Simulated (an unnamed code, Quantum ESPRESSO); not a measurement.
# Ballistic transmission: 3 layers of LiF(001) between Al(100) leads, part 3 of 4

Wanted: the transmission near the Fermi level and the conductance of this junction: 3 layers of LiF(001) between Al(100) leads.

Quantum ESPRESSO 7.5; plane-wave DFT, LDA, GBRV ultrasoft pseudopotentials; cross-check by the unnamed code with PAW datasets.

So far. Step 2 (Self-consistent run): The run needed 37 iterations to bring the estimated error under 1e-07 Ry; the largest force on any atom, held or free, is 0.68 eV/Å. Step 3 (Transmission with pwcond.x): At no point does T exceed the number of channels.

**4. Transmission with pwcond.x, with nz1 = 3**

Level of this step: transmission by pwcond, lead and junction from one cell; plane-wave DFT, LDA, GBRV ultrasoft pseudopotentials (Quantum ESPRESSO).

How much does a setting matter? One run is repeated with a change.

cond.w.in

```
&inputcond
  outdir = './out'
  prefixt = 'scf'
  tran_file = 'cond.w.dat'
  bdl = 2.8284271247
  bds = 11.4957359872
  ikind = 1
  ewind = 4.0
  epsproj = 1e-05
  nz1 = 3
  energy0 = 0.4
  denergy = -0.4
/
15
  0.00000000 0.00000000 0.01562500
  0.00000000 0.12500000 0.06250000
  0.00000000 0.25000000 0.06250000
  0.00000000 0.37500000 0.06250000
  0.00000000 0.50000000 0.03125000
  0.12500000 0.12500000 0.06250000
  0.12500000 0.25000000 0.12500000
  0.12500000 0.37500000 0.12500000
  0.12500000 0.50000000 0.06250000
  0.25000000 0.25000000 0.06250000
  0.25000000 0.37500000 0.12500000
  0.25000000 0.50000000 0.06250000
  0.37500000 0.37500000 0.06250000
  0.37500000 0.50000000 0.06250000
  0.50000000 0.50000000 0.01562500
3
```

Run with:

```
$ OMP_NUM_THREADS=1 mpirun -n 2 pwcond.x -in cond.w.in > cond.w.out
```

Output:

```text
[banner, memory and clock lines left out]
Program PWCOND v.7.5 starts
[citation notice left out]

[...]
./out/scf.save/

     IMPORTANT: XC functional enforced from input :
     Exchange-correlation= PZ
                           (   1   1   0   0   0   0   0)
     Any further DFT definition will be discarded
     Please, verify this is what you really want

     Reading collected, re-writing distributed wavefunctions

===== INPUT FILE containing all the regions =====

     GEOMETRY:

     lattice parameter (alat)  =       5.3984  a.u.
     the volume                =    1808.5582 (a.u.)^3
     the cross section         =      29.1427 (a.u.)^2
     l of the unit cell        =      11.4957 (alat)
     number of atoms/cell      =           19
     number of atomic types    =            3

     crystal axes: (cart. coord. in units of alat)
               a(1) = (  1.0000  0.0000  0.0000 )
               a(2) = (  0.0000  1.0000  0.0000 )
               a(3) = (  0.0000  0.0000 11.4957 )

   Cartesian axes

     site n.     atom                  positions (alat units)
          1        Al     tau(  1)=(  0.0000  0.0000 11.4957  )
          2        Al     tau(  2)=(  0.5000  0.5000  0.7071  )
          3        Al     tau(  3)=(  0.0000  0.0000  1.4142  )
          4        Al     tau(  4)=(  0.5000  0.5000  2.1213  )
          5        Al     tau(  5)=(  0.0000  0.0000  2.8284  )
          6        Al     tau(  6)=(  0.5000  0.5000  3.5355  )
          7        F      tau(  7)=(  0.5000  0.5000  4.3407  )
          8        Li     tau(  8)=(  0.0000  0.0000  4.3407  )
          9        F      tau(  9)=(  0.0000  0.0000  5.0408  )
         10        Li     tau( 10)=(  0.5000  0.5000  5.0408  )
         11        F      tau( 11)=(  0.5000  0.5000  5.7409  )
         12        Li     tau( 12)=(  0.0000  0.0000  5.7409  )
         13        Al     tau( 13)=(  0.5000  0.5000  6.5460  )
         14        Al     tau( 14)=(  0.0000  0.0000  7.2531  )
         15        Al     tau( 15)=(  0.5000  0.5000  7.9602  )
         16        Al     tau( 16)=(  0.0000  0.0000  8.6673  )
         17        Al     tau( 17)=(  0.5000  0.5000  9.3744  )
         18        Al     tau( 18)=(  0.0000  0.0000 10.0815  )
         19        Al     tau( 19)=(  0.5000  0.5000 10.7886  )

     nr1s                      =           24
     nr2s                      =           24
     nr3s                      =          250
     nr1sx                     =           24
     nr2sx                     =           24
     nr3sx                     =          250
     nr1                       =           25
     nr2                       =           25
     nr3                       =          288
     nr1x                      =           25
     nr2x                      =           25
     nr3x                      =          288

 _______________________________
  Radii of nonlocal spheres:

     type       ibeta     ang. mom.          radius (alat units)
       Al         1         0                    0.3554
       Al         2         1                    0.3554
       Al         3         2                    0.3554
       F          1         0                    0.2615
       F          2         0                    0.2615
       F          3         1                    0.2615
       F          4         1                    0.2615
       Li         1         0                    0.3735
       Li         2         0                    0.3735
       Li         3         0                    0.3735
       Li         4         1                    0.3735
       Li         5         1                    0.3735
----- General information -----

--- T calc. with identical leads (ikind=1) ---

     nrx                       =           24
     nry                       =           24
     nz1                       =            3

     energy0               =         4.0E-01
     denergy               =        -4.0E-01
     nenergy               =          3
     ecut2d                =         4.0E+01
     ewind                 =         4.0E+00
     epsproj               =         1.0E-05

     number of k_|| points=   15
                       cryst. coord.
        k(    1) = (   0.0000000   0.0000000), wk =   0.0156250
        k(    2) = (   0.0000000   0.1250000), wk =   0.0625000
[...]
k(   15) = (   0.5000000   0.5000000), wk =   0.0156250
----- Information about left/right lead -----

     nocros                   =            9
     noins                    =           27
     norb                     =           45
     norbf                    =          141
     nrz                      =           62

      iorb      type   ibeta   ang. mom.   m       position (alat)
        1        1       1        0        1   taunew(   1)=(  0.0000  0.0000  0.0000)
        2        1       2        1        1   taunew(   2)=(  0.0000  0.0000  0.0000)
[...]
45        1       3        2        5   taunew(  45)=(  0.0000  0.0000  2.8284)
    k slab    z(k)  z(k+1)     crossing(iorb=1,norb)
    1   0.0000 0.0456 0.0456   111111111000000000000000000000000000000000000
    2   0.0456 0.0912 0.0456   111111111000000000000000000000000000000000000
[...]
62   2.7828 2.8284 0.0456   000000000000000000000000000000000000111111111
----- Information about scattering region -----

     noins                    =          123
     norb                     =          141
     norbf                    =          141
     nrz                      =          188

      iorb      type   ibeta   ang. mom.   m       position (alat)
        1        1       1        0        1   taunew(   1)=(  0.0000  0.0000  0.0000)
        2        1       2        1        1   taunew(   2)=(  0.0000  0.0000  0.0000)
[...]
141        1       3        2        5   taunew( 141)=(  0.0000  0.0000  8.6673)
 ngper, shell number =           97          16
 ngper, n2d =           97          57
---  E-Ef =    0.4000000  k =    0.0000000   0.0000000
---  ie =          1  ik =          1
 Nchannels of the left tip =            1
 Right moving states:
   k1(2pi/a)   k2(2pi/a)   E-Ef (eV)
   0.2744797  -0.0000016   0.4000000
 Left moving states:
   k1(2pi/a)   k2(2pi/a)   E-Ef (eV)
  -0.2744797  -0.0000016   0.4000000

 to transmit
 Band j to band i transmissions and reflections:
    j         i     |T_ij|^2    |R_ij|^2

    1 -->     1     0.00058     0.99942
   Total T_j, R_j =    0.00058  0.99942

E-Ef(ev), T(x2 spins) =    0.4000000   0.0011588
---  E-Ef =    0.0000000  k =    0.0000000   0.0000000
---  ie =          2  ik =          1
 Nchannels of the left tip =            1
 Right moving states:
   k1(2pi/a)   k2(2pi/a)   E-Ef (eV)
   0.2311200  -0.0000016   0.0000000
 Left moving states:
   k1(2pi/a)   k2(2pi/a)   E-Ef (eV)
  -0.2311200  -0.0000016   0.0000000

 to transmit
 Band j to band i transmissions and reflections:
    j         i     |T_ij|^2    |R_ij|^2

    1 -->     1     0.00038     0.99962
   Total T_j, R_j =    0.00038  0.99962

E-Ef(ev), T(x2 spins) =    0.0000000   0.0007607
---  E-Ef =   -0.4000000  k =    0.0000000   0.0000000
---  ie =          3  ik =          1
 Nchannels of the left tip =            1
 Right moving states:
   k1(2pi/a)   k2(2pi/a)   E-Ef (eV)
   0.1861879  -0.0000016  -0.4000000
 Left moving states:
   k1(2pi/a)   k2(2pi/a)   E-Ef (eV)
  -0.1861879  -0.0000016  -0.4000000

 to transmit
 Band j to band i transmissions and reflections:
    j         i     |T_ij|^2    |R_ij|^2

    1 -->     1     0.00026     0.99974
   Total T_j, R_j =    0.00026  0.99974

E-Ef(ev), T(x2 spins) =   -0.4000000   0.0005208
 ngper, shell number =           95          47
 ngper, n2d =           95          62
[... further energies and points left out ...]
---  E-Ef =    0.4000000  k =    0.5000000   0.5000000
---  ie =          1  ik =         15
 Nchannels of the left tip =            2
 Right moving states:
   k1(2pi/a)   k2(2pi/a)   E-Ef (eV)
   0.2483523  -0.0000033   0.4000000
   0.2483523  -0.0000033   0.4000000
 Left moving states:
   k1(2pi/a)   k2(2pi/a)   E-Ef (eV)
  -0.2483523  -0.0000033   0.4000000
  -0.2483523  -0.0000033   0.4000000

 to transmit
 Band j to band i transmissions and reflections:
    j         i     |T_ij|^2    |R_ij|^2

    1 -->     1     0.00000     0.62226
    1 -->     2     0.00000     0.37774
   Total T_j, R_j =    0.00000  1.00000

    2 -->     1     0.00000     0.37774
    2 -->     2     0.00000     0.62226
   Total T_j, R_j =    0.00000  1.00000

E-Ef(ev), T(x2 spins) =    0.4000000   0.0000122
---  E-Ef =    0.0000000  k =    0.5000000   0.5000000
---  ie =          2  ik =         15
 Nchannels of the left tip =            4
 Right moving states:
   k1(2pi/a)   k2(2pi/a)   E-Ef (eV)
  -0.1365951   0.0000011   0.0000000
  -0.1390084  -0.0000031   0.0000000
   0.1691670  -0.0000034   0.0000000
   0.1691670  -0.0000034   0.0000000
 Left moving states:
   k1(2pi/a)   k2(2pi/a)   E-Ef (eV)
   0.1365951   0.0000011   0.0000000
   0.1390084  -0.0000031   0.0000000
  -0.1691670  -0.0000034   0.0000000
  -0.1691670  -0.0000034   0.0000000

 to transmit
 Band j to band i transmissions and reflections:
    j         i     |T_ij|^2    |R_ij|^2

    1 -->     1     0.00001     0.99999
    1 -->     2     0.00000     0.00000
    1 -->     3     0.00000     0.00000
    1 -->     4     0.00000     0.00000
   Total T_j, R_j =    0.00001  0.99999

    2 -->     1     0.00000     0.00000
    2 -->     2     0.00000     1.00000
    2 -->     3     0.00000     0.00000
    2 -->     4     0.00000     0.00000
   Total T_j, R_j =    0.00000  1.00000

    3 -->     1     0.00000     0.00000
    3 -->     2     0.00000     0.00000
    3 -->     3     0.00000     0.75398
    3 -->     4     0.00000     0.24602
   Total T_j, R_j =    0.00000  1.00000

    4 -->     1     0.00000     0.00000
    4 -->     2     0.00000     0.00000
    4 -->     3     0.00000     0.24602
    4 -->     4     0.00000     0.75398
   Total T_j, R_j =    0.00000  1.00000

E-Ef(ev), T(x2 spins) =    0.0000000   0.0000272
---  E-Ef =   -0.4000000  k =    0.5000000   0.5000000
---  ie =          3  ik =         15
 Nchannels of the left tip =            4
 Right moving states:
   k1(2pi/a)   k2(2pi/a)   E-Ef (eV)
   0.0842017  -0.0000034  -0.4000000
   0.0842017  -0.0000034  -0.4000000
  -0.2667725   0.0000011  -0.4000000
  -0.2680073  -0.0000029  -0.4000000
 Left moving states:
   k1(2pi/a)   k2(2pi/a)   E-Ef (eV)
  -0.0842017  -0.0000034  -0.4000000
  -0.0842017  -0.0000034  -0.4000000
   0.2667725   0.0000011  -0.4000000
   0.2680073  -0.0000029  -0.4000000

 to transmit
 Band j to band i transmissions and reflections:
    j         i     |T_ij|^2    |R_ij|^2

    1 -->     1     0.00000     0.86413
    1 -->     2     0.00000     0.13587
    1 -->     3     0.00000     0.00000
    1 -->     4     0.00000     0.00000
   Total T_j, R_j =    0.00000  1.00000

    2 -->     1     0.00000     0.13587
    2 -->     2     0.00000     0.86413
    2 -->     3     0.00000     0.00000
    2 -->     4     0.00000     0.00000
   Total T_j, R_j =    0.00000  1.00000

    3 -->     1     0.00000     0.00000
    3 -->     2     0.00000     0.00000
    3 -->     3     0.00001     0.99999
    3 -->     4     0.00000     0.00000
   Total T_j, R_j =    0.00001  0.99999

    4 -->     1     0.00000     0.00000
    4 -->     2     0.00000     0.00000
    4 -->     3     0.00000     0.00000
    4 -->     4     0.00000     1.00000
   Total T_j, R_j =    0.00000  1.00000

E-Ef(ev), T(x2 spins) =   -0.4000000   0.0000295
   T_tot     0.40000      0.42487E-03
   T_tot     0.00000      0.33332E-03
   T_tot    -0.40000      0.35129E-03

[...]
```

Hardware: 2 MPI ranks of Arm Neoverse N1, shared host.

The changed values were drawn from a wide range, not chosen for quality; the comparison shows what they did here together.

Beside the run it was changed from:

| quantity | this run | unchanged run | difference |
| --- | --- | --- | --- |
| transmission at the Fermi level, one spin | 1.67e-4 | 1.64e-4 | 2.6e-6 |
| lead channels at the Fermi level, one spin | 1.703 | 1.703 | 0 |

Over all energies T moves by up to 3.0e-6, at 0.4 eV.

The physical values in this table move by up to 1.6 %.

[end of part 3 of 4]

[Logs are printed without paths, hosts, clocks, repeated set-up lines and the standing remarks that a program may print on its own settings, such as how far it seeks lower states.]

[Hosts, paths, dates, database ids (printed as entryN), source tags and the programs' standing remarks are cut or masked in the printed files.]

[Maps of the electrostatic potential energy from the unnamed code leave out the sawtooth potential of an applied field or a dipole correction, so their vacuum need not be flat; planar profiles and work functions include it.]
